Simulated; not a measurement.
# Effective band structure of PbSn3F16 (Pb on 25 % of the Sn sites, one arrangement), part 3 of 4

How much of the parent's band structure survives the second element in PbSn3F16 (Pb on 25 % of the Sn sites, one arrangement)? Spin–orbit coupling is left out of the bands unless a step names it.

DFT, LDA, plane-wave PAW, default files, scalar-relativistic (the session's first sound run).

So far: Set-up; Relaxing the atoms; Effective bands.

The structure was built from a prototype and need not be the compound's stable phase.

## (3) Effective bands (continued)

Simulated valence spectra by photon energy, shown to 13 eV, since a deeper line would dwarf them at some energies; the 100 % can be that line's tail at the edge; this run's widths, added to any smearing of the DOS itself: Gaussian 0.6 eV, Lorentzian 0.1 eV plus 0.08 an eV of depth. Intensity against binding energy, zero at the valence-band maximum; values in % of the maximum within 13 eV:

```
binding energy (eV)  21.2 eV  40.8 eV  1486.7 eV  5414.7 eV  5950 eV
               -1.0     2.29     2.37       3.95       2.10     2.07
               -0.5     6.83     6.90       6.33       2.71     2.66
                0.0     47.0     46.9       25.4       6.64     6.35
                0.5     96.8     96.6       51.0       13.5     12.9
                1.0     99.9     99.9       61.9       21.3     20.8
                1.5     96.6     96.5       64.2       25.2     24.9
                2.0     95.2     94.8       62.6       24.9     24.6
                2.5     80.4     79.4       61.6       29.0     29.0
                3.0     52.5     51.3       49.7       28.0     28.2
                3.5     33.8     32.6       37.2       23.5     23.8
                4.0     18.4     17.7       24.3       16.6     16.9
                4.5     14.1     13.4       20.1       14.5     14.8
                5.0     14.1     13.2       20.3       15.8     16.2
                5.5     11.0     10.5       20.9       18.7     19.4
                6.0     9.75     9.64       26.1       26.5     27.8
                6.5     9.08     9.12       28.4       30.3     32.0
                7.0     7.84     7.91       27.8       30.9     32.7
                7.5     6.28     6.43       25.7       28.6     30.3
                8.0     3.54     3.85       19.2       19.4     20.3
                8.5     1.61     2.06       14.9       12.7     13.0
                9.0    0.911     1.47       14.5       11.2     11.3
                9.5    0.628     1.31       15.6       11.9     11.8
               10.0    0.477     1.31       17.7       13.5     13.5
               10.5    0.382     1.42       20.7       16.2     16.1
               11.0    0.316     1.65       25.1       20.2     20.1
               11.5        -     2.06       31.6       26.5     26.4
               12.0        -     2.80       42.2       37.2     37.1
               12.5        -     4.25       61.4       57.5     57.4
```

Maxima picked by a test of local sharpness, so broad peaks and shoulders can be missing; peaks within 0.45 eV of a curve's cut are left out. Valence peaks, by row:

```
photon energy (eV)  binding energy (eV)  height (% of the maximum within 13 eV)  main shell  its share (%)
              21.2                1.041                                     100        F 2p          99.38
              40.8                18.79                                   15.62       Sn 4d          77.71
              40.8                14.29                                   24.92       Pb 5d          93.92
              40.8                1.041                                     100        F 2p          99.14
              1487                20.84                                   379.8        F 2s          54.95
              1487                18.79                                   664.9       Sn 4d           84.6
              1487                14.29                                   316.4       Pb 5d          86.19
              1487                6.391                                   28.44       Sn 5s          28.25
              1487                1.291                                   65.22        F 2p          61.99
              5415                20.94                                   200.5        F 2s          62.91
              5415                18.84                                   258.7       Sn 4d          72.83
              5415                14.29                                   342.8       Pb 5d          94.48
              5415                7.091                                   30.99       Sn 5s          40.57
              5415                2.641                                   29.54       Pb 5d          20.21
              5415                1.441                                   25.23       Pb 5d          30.11
              5950                20.94                                   196.8        F 2s           63.7
              5950                18.84                                   244.8       Sn 4d          71.32
              5950                14.29                                   343.6       Pb 5d           94.7
              5950                7.091                                   32.83       Sn 5s          41.55
              5950                2.691                                   29.62       Pb 5d           19.9
              5950                1.441                                    24.9       Pb 5d          30.65
```

Shapes are the site's partial DOS without matrix elements, which overweights lines from ligand s bands. Intensity against emission energy less the core level's binding energy, zero at the valence-band maximum; read off at these points; values in % of the unpolarised maximum:

```
emission energy less the core level's binding energy (eV)    F K  F K, E along x  F K, E along y  F K, E along z
                                                    -23.0  0.132          0.0933          0.0933           0.210
                                                    -22.0  0.241           0.140           0.140           0.445
                                                    -21.0  0.391           0.184           0.184           0.804
                                                    -20.0  0.386           0.247           0.247           0.663
                                                    -19.0  0.485           0.485           0.485           0.487
                                                    -18.0  0.459           0.522           0.522           0.334
                                                    -17.0  0.374           0.398           0.398           0.325
                                                    -16.0  0.281           0.291           0.291           0.260
                                                    -15.0  0.377           0.404           0.404           0.325
                                                    -14.0  0.613           0.623           0.623           0.592
                                                    -13.0  0.388           0.381           0.381           0.401
                                                    -12.0  0.352           0.359           0.359           0.337
                                                    -11.0  0.426           0.444           0.444           0.391
                                                    -10.0  0.600           0.639           0.639           0.524
                                                     -9.0   1.05            1.16            1.16           0.846
                                                     -8.0   3.46            3.97            3.97            2.45
                                                     -7.0   7.53            8.86            8.86            4.87
                                                     -6.0   9.45            11.5            11.5            5.39
                                                     -5.0   13.5            17.9            17.9            4.83
                                                     -4.0   17.4            16.4            16.4            19.6
                                                     -3.0   49.1            33.9            33.9            79.7
                                                     -2.4   84.2            64.3            64.3             124
                                                     -2.0   94.2            79.8            79.8             123
                                                     -1.0   99.0             111             111            74.8
                                                     -0.5   98.2             130             130            35.2
                                                      0.0   43.9            60.5            60.5            10.7
                                                      1.0   3.48            3.99            3.99            2.46
```

Recipe: projected DOS times atomic cross section and asymmetry factor (linear light, 0° from the polarisation), occupied states only, Fermi edge at 300 K, a Lorentzian width of 0.1 eV growing by 0.08 eV per eV of binding energy, and a resolution of 0.6 eV. Curves are cut 10 eV under the photon energy, above any shell that the free atom's threshold puts out of reach, or at the lower edge of the window: 11.2 eV at 21.2 eV, 23.7 eV at 40.8 eV, 23.7 eV at 1486.7 eV, 23.7 eV at 5414.7 eV and 23.7 eV at 5950 eV. Matrix elements of the solid and inelastic losses aren't modelled, nor non-dipole terms, which matter above 3 keV.

Share of each shell in the spectrum's area (%), by photon energy:

| shell | 21.2 eV | 40.8 eV | 1486.7 eV | 5414.7 eV | 5950 eV |
| --- | --- | --- | --- | --- | --- |
| F 2s | 0.0 | 5.0 | 25.5 | 26.7 | 27.0 |
| F 2p | 97.6 | 73.6 | 3.7 | 0.8 | 0.8 |
| Pb 5d | 0.0 | 12.0 | 17.2 | 35.8 | 36.6 |
| Sn 5s | 0.0 | 0.1 | 0.9 | 2.9 | 3.2 |
| Sn 5p | 1.4 | 0.1 | 0.7 | 1.5 | 1.6 |
| Sn 4d | 0.0 | 9.0 | 51.5 | 30.4 | 28.7 |

States with weight above 0.08 nearest the zero at Γ of the zone, within the window kept, -5.7 to 5.8 eV (levels that the program groups as degenerate share a row):

```csv
E (eV),"weight, total"
-2.01,0.81
-1.90,0.15
-1.79,0.36
-1.78,0.33
-1.28,0.89
-1.25,0.90
-1.20,0.96
-0.45,0.39
-0.29,0.94
-0.20,0.58
```

States with weight above 0.08 nearest the zero at X of the zone, within the window kept, -5.7 to 5.8 eV (levels that the program groups as degenerate share a row):

| E (eV) | weight, total |
| --- | --- |
| -1.90 | 0.88 |
| -1.84 | 0.88 |
| -1.72 | 0.08 |
| -1.29 | 0.91 |
| -0.90 | 0.26 |
| -0.88 | 0.94 |
| -0.55 | 0.65 |
| -0.33 | 0.92 |
| -0.27 | 0.22 |
| 0.00 | 0.74 |

States with weight above 0.08 nearest the zero at P of the zone, within the window kept, -5.7 to 5.8 eV (levels that the program groups as degenerate share a row):

```csv
E (eV),"weight, total"
-1.27,0.42
-1.22,0.26
-1.16,0.57
-1.06,0.94
-0.96,0.54
-0.75,0.09
-0.35,0.23
-0.31,0.10
-0.15,0.89
-0.08,0.65
```

The largest force component on a free atom is 0.029 eV/Å, so the atoms are at rest for these settings too.

## (4) With PBEsol

This step: DFT, PBEsol, plane-wave PAW, default files, scalar-relativistic.

The run is repeated with PBEsol on the same cell, to see how much the levels hang on the functional.

Contents of input.yaml:

```yaml
crystal:
  lattice:
    - [4.09925, 4.09925, 0.0]
    - [2.049625, -6.148875, 3.9775]
    - [6.148875, -2.049625, -3.9775]
  atoms:
    - { symbol: Sn, position: [0.0, 0.5050113827, 0.5050113827] }
    - { symbol: Sn, position: [0.5, 0.75, 0.75] }
    - { symbol: Sn, position: [0.0, -0.0050113827, -0.0050113827] }
    - { symbol: Pb, position: [0.5, 0.25, 0.25] }
    - { symbol: F, position: [0.2503730338, 0.6277815961, 0.6277815961] }
    - { symbol: F, position: [0.7496269662, 0.8722184039, 0.8722184039] }
    - { symbol: F, position: [0.2416860223, 0.1186319434, 0.1186319434] }
    - { symbol: F, position: [0.7583139777, 0.3813680566, 0.3813680566] }
    - { symbol: F, position: [0.2416860223, 0.3813680566, 0.3813680566] }
    - { symbol: F, position: [0.7496269662, 0.6277815961, 0.6277815961] }
    - { symbol: F, position: [0.2503730338, 0.8722184039, 0.8722184039] }
    - { symbol: F, position: [0.7583139777, 0.1186319434, 0.1186319434] }
    - { symbol: F, position: [0.7628720451, 0.2695776577, 0.7438335675] }
    - { symbol: F, position: [0.2632626767, 0.5132626767, 0.9867373233] }
    - { symbol: F, position: [0.7628720451, 0.7561664325, 0.2304223423] }
    - { symbol: F, position: [0.2542258225, 0.0042258225, 0.4957741775] }
    - { symbol: F, position: [0.2371279549, 0.7438335675, 0.2695776577] }
    - { symbol: F, position: [0.7367373233, 0.9867373233, 0.5132626767] }
    - { symbol: F, position: [0.2371279549, 0.2304223423, 0.7561664325] }
    - { symbol: F, position: [0.7457741775, 0.4957741775, 0.0042258225] }
kpoints:
  mp_grid: { grid: [6, 6, 6] }
scf:
  occupations: { method: fermi_dirac, width: 0.02 }
  n_extra_bands: 16
hamiltonian:
  xc: pbesol
  pseudopotentials: { kind: paw }
output:
  forces: true
  stress: true
  eigenstates:
    kpoints:
      - [0.0, 0.0, 0.0]
      - [0.1, -0.05, 0.05]
      - [0.2, -0.1, 0.1]
      - [0.3, -0.15, 0.15]
      - [0.4, -0.2, 0.2]
      - [0.5, -0.25, 0.25]
      # [... 35 more points ...]
      - [0.306025, -0.3469875, -0.0409625]
      - [0.36723, -0.316385, 0.050845]
    e_range: [-7.0, 6.0]
    unfold: { supercell_matrix: [[1, 1, 2], [-1, 1, -1], [-1, 1, 1]] }
```

Started as:

```
dft run input.yaml --threads 8 --pin off --max-ram 12288MiB --backend cpu --events-out ev --progress --plain --runs-dir out
```

Numbers of over 12 decimals in the logs are rounded to 6 here.

The log of the run:

```text
[...]
Crystal: 20 atoms, lattice volume = 267.349 Å³
Basis set: ecut = 420 eV, 5271 PW (Γ), exchange–correlation on 80×108×108 points (8 copies of the dense FFT grid, shifted against one another)
Bands: 100, of which v1, the nominal top of the filled ones, is band 84 counted from 1 (83 counted from 0)
Symmetry: 8 space group operations
[...]
k-points: 46 of 216
[...]
SCF iter   1: F=—  HF=-42411.346982 eV  |F-HF|=—  |Δ(HF+E_count)|=         —  Δρ=1.48e-2  dr2=3.59e-1  ethr=1.77e-3  ⟨swp⟩=6.4  Hψ=19450  notcnv=0  defer=101
[...]
SCF iter   9: F=-42411.241948 eV  HF=-42411.241948 eV  |F-HF|=1.60e-10  |Δ(HF+E_count)|=   2.52e-7  Δρ=4.32e-6  dr2=2.89e-8  ethr=5.95e-11  ⟨swp⟩=12.6  Hψ=23492  notcnv=0
SCF 1 converged in 9 iterations: F = -42411.241948 eV  dr2 = 2.89e-8
[...]
SCF converged after 9 iterations
Free energy (F): -42411.241948 eV
[...]
Internal energy: -42411.241948 eV  (E = F + TS)
E sigma→0 (E₀):  -42411.241948 eV
Fermi energy:    3.775953 eV
[...]
--- Forces (eV/Å), atoms counted from 1 ---
  atom   1  Sn    -0.01042793     0.01042793     0.00000000
  atom   2  Sn     0.00000000     0.00000000     0.00000000
  atom   3  Sn     0.01042793    -0.01042793     0.00000000
  atom   4  Pb     0.00000000     0.00000000     0.00000000
  atom   5  F      0.00469381     0.01161461    -0.00000000
  atom   6  F     -0.00469381    -0.01161461    -0.00000000
  atom   7  F      0.04316345    -0.00761536     0.00000000
  atom   8  F     -0.04316345     0.00761536     0.00000000
  atom   9  F     -0.00761536     0.04316345     0.00000000
  atom  10  F     -0.01161461    -0.00469381    -0.00000000
  atom  11  F      0.01161461     0.00469381    -0.00000000
  atom  12  F      0.00761536    -0.04316345     0.00000000
  atom  13  F      0.00032828    -0.00032828    -0.25154514
  atom  14  F      0.00000000    -0.00000000    -0.26671632
  atom  15  F     -0.00032828     0.00032828    -0.25154514
  atom  16  F      0.00000000    -0.00000000    -0.18479402
  atom  17  F      0.00032828    -0.00032828     0.25154514
  atom  18  F     -0.00000000     0.00000000     0.26671632
  atom  19  F     -0.00032828     0.00032828     0.25154514
  atom  20  F     -0.00000000     0.00000000     0.18479402
  max |Σ_I F_I| component: 2.78e-17 eV/Å
--- Stress (GPa, compression-positive) ---
        4.267619      -0.041656      -0.000000
       -0.041656       4.267619       0.000000
       -0.000000       0.000000       3.062731
  P = ⅓ Tr σ = 3.8660 GPa (38.660 kbar)
--- Band table (eV; the first three rows and the last of 46) ---
  k-point 0: bands = [... 80 lower, 2.2222, 2.2708, 2.4093, 2.4479, 5.0346, 7.2050, 8.3283, 10.0338, ... 12 higher]
  k-point 1: bands = [... 80 lower, 2.2076, 2.2962, 2.3783, 2.4420, 5.1370, 7.1456, 8.3815, 9.8645, ... 12 higher]
  k-point 2: bands = [... 80 lower, 2.1785, 2.2975, 2.3434, 2.4228, 5.3475, 7.0170, 8.5205, 9.5289, ... 12 higher]
  k-point 45: bands = [... 80 lower, 2.0903, 2.1028, 2.2062, 2.3443, 5.8925, 7.9081, 8.3187, 8.6779, ... 12 higher]
```

Run time: 41 s. Hardware: 8 threads of Arm Neoverse N1, shared host; peak memory 1.9 GiB; 5.3 min of CPU time.

Numbers from this step:

```yaml
free_energy: -42411.2419 eV
fermi_energy: 3.776 eV
pressure: 3.866 GPa
gap_on_the_k_mesh: 2.567 eV
```

(Part 3 of 4 ends here.)

[Logs are printed without paths, hosts, clocks, repeated set-up lines and the standing remarks that a program may print on its own settings, such as how far it seeks lower states.]

[Hosts, paths, dates, database ids (printed as entryN), source tags and the programs' standing remarks are cut or masked in the printed files.]

[Maps of the electrostatic potential energy from the program leave out the sawtooth potential of an applied field or a dipole correction, so their vacuum need not be flat; work functions include it.]
